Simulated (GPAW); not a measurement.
Computed results, one entry a study.

1T-NiI2 monolayer: work function by functional and basis. The cell holds 3 atoms: 2 I and 1 Ni. Its edges and angles: a = 3.970 Å, b = 3.970 Å, c = 19.033 Å, α = 90.0°, β = 90.0°, γ = 120.0°. Vacuum lies along c. The calculation used GPAW, PAW setups; slab in vacuum (and 2 further levels or steps) in GPAW 26.7.0, with mode pw, cutoff 400 eV, PBE, k mesh (9, 9), fermi-dirac smearing, smearing width 0.05 eV, nbands 160, dipole on, probe 5.8 Å, vac 8 Å, collinear spin, starting moments 0 2 0 μB in one of its runs. The work function, both faces (Fermi level placed in the gap by the smearing) is 5.08 eV. The ionisation energy from the upper face (highest filled level on the mesh) is 5.26 eV. The electron affinity from the upper face (lowest empty Kohn-Sham level on the mesh) is 4.83 eV and the dipole along the normal is 7.9e-6 e Å, near the numerical noise. It took 10 runs, 26 min in all on 1 thread of Arm Neoverse V2, shared host (the runs of this entry). With plane waves and PBE the ionisation energy from the upper face is 5.26 eV and the Kohn-Sham electron affinity 4.83 eV. The levels nearest the Fermi level on the mesh lie 0.430 eV apart, so the slab is gapped there: the smearing puts the Fermi level inside the gap, and from either face the ionisation energy is the work function plus 0.18 eV. Both are Kohn-Sham levels on the mesh, and semilocal gaps are too small, so the affinity tends to come out too large and the ionisation energy too small. Work functions of a gapped slab move with the place of the Fermi level in the gap; over the runs without a planted fault the highest filled level on the mesh lies 5.06 (lcao) to 5.58 eV (vdW-DF2) under the upper vacuum level. One magnetic start was tried; another order may lie lower. The layer's cell and atoms come from the relaxation; spin-orbit coupling and temperature are left out.

[Hosts, paths, dates, database ids (printed as entryN), source tags and the programs' standing remarks are cut or masked in the printed files.]
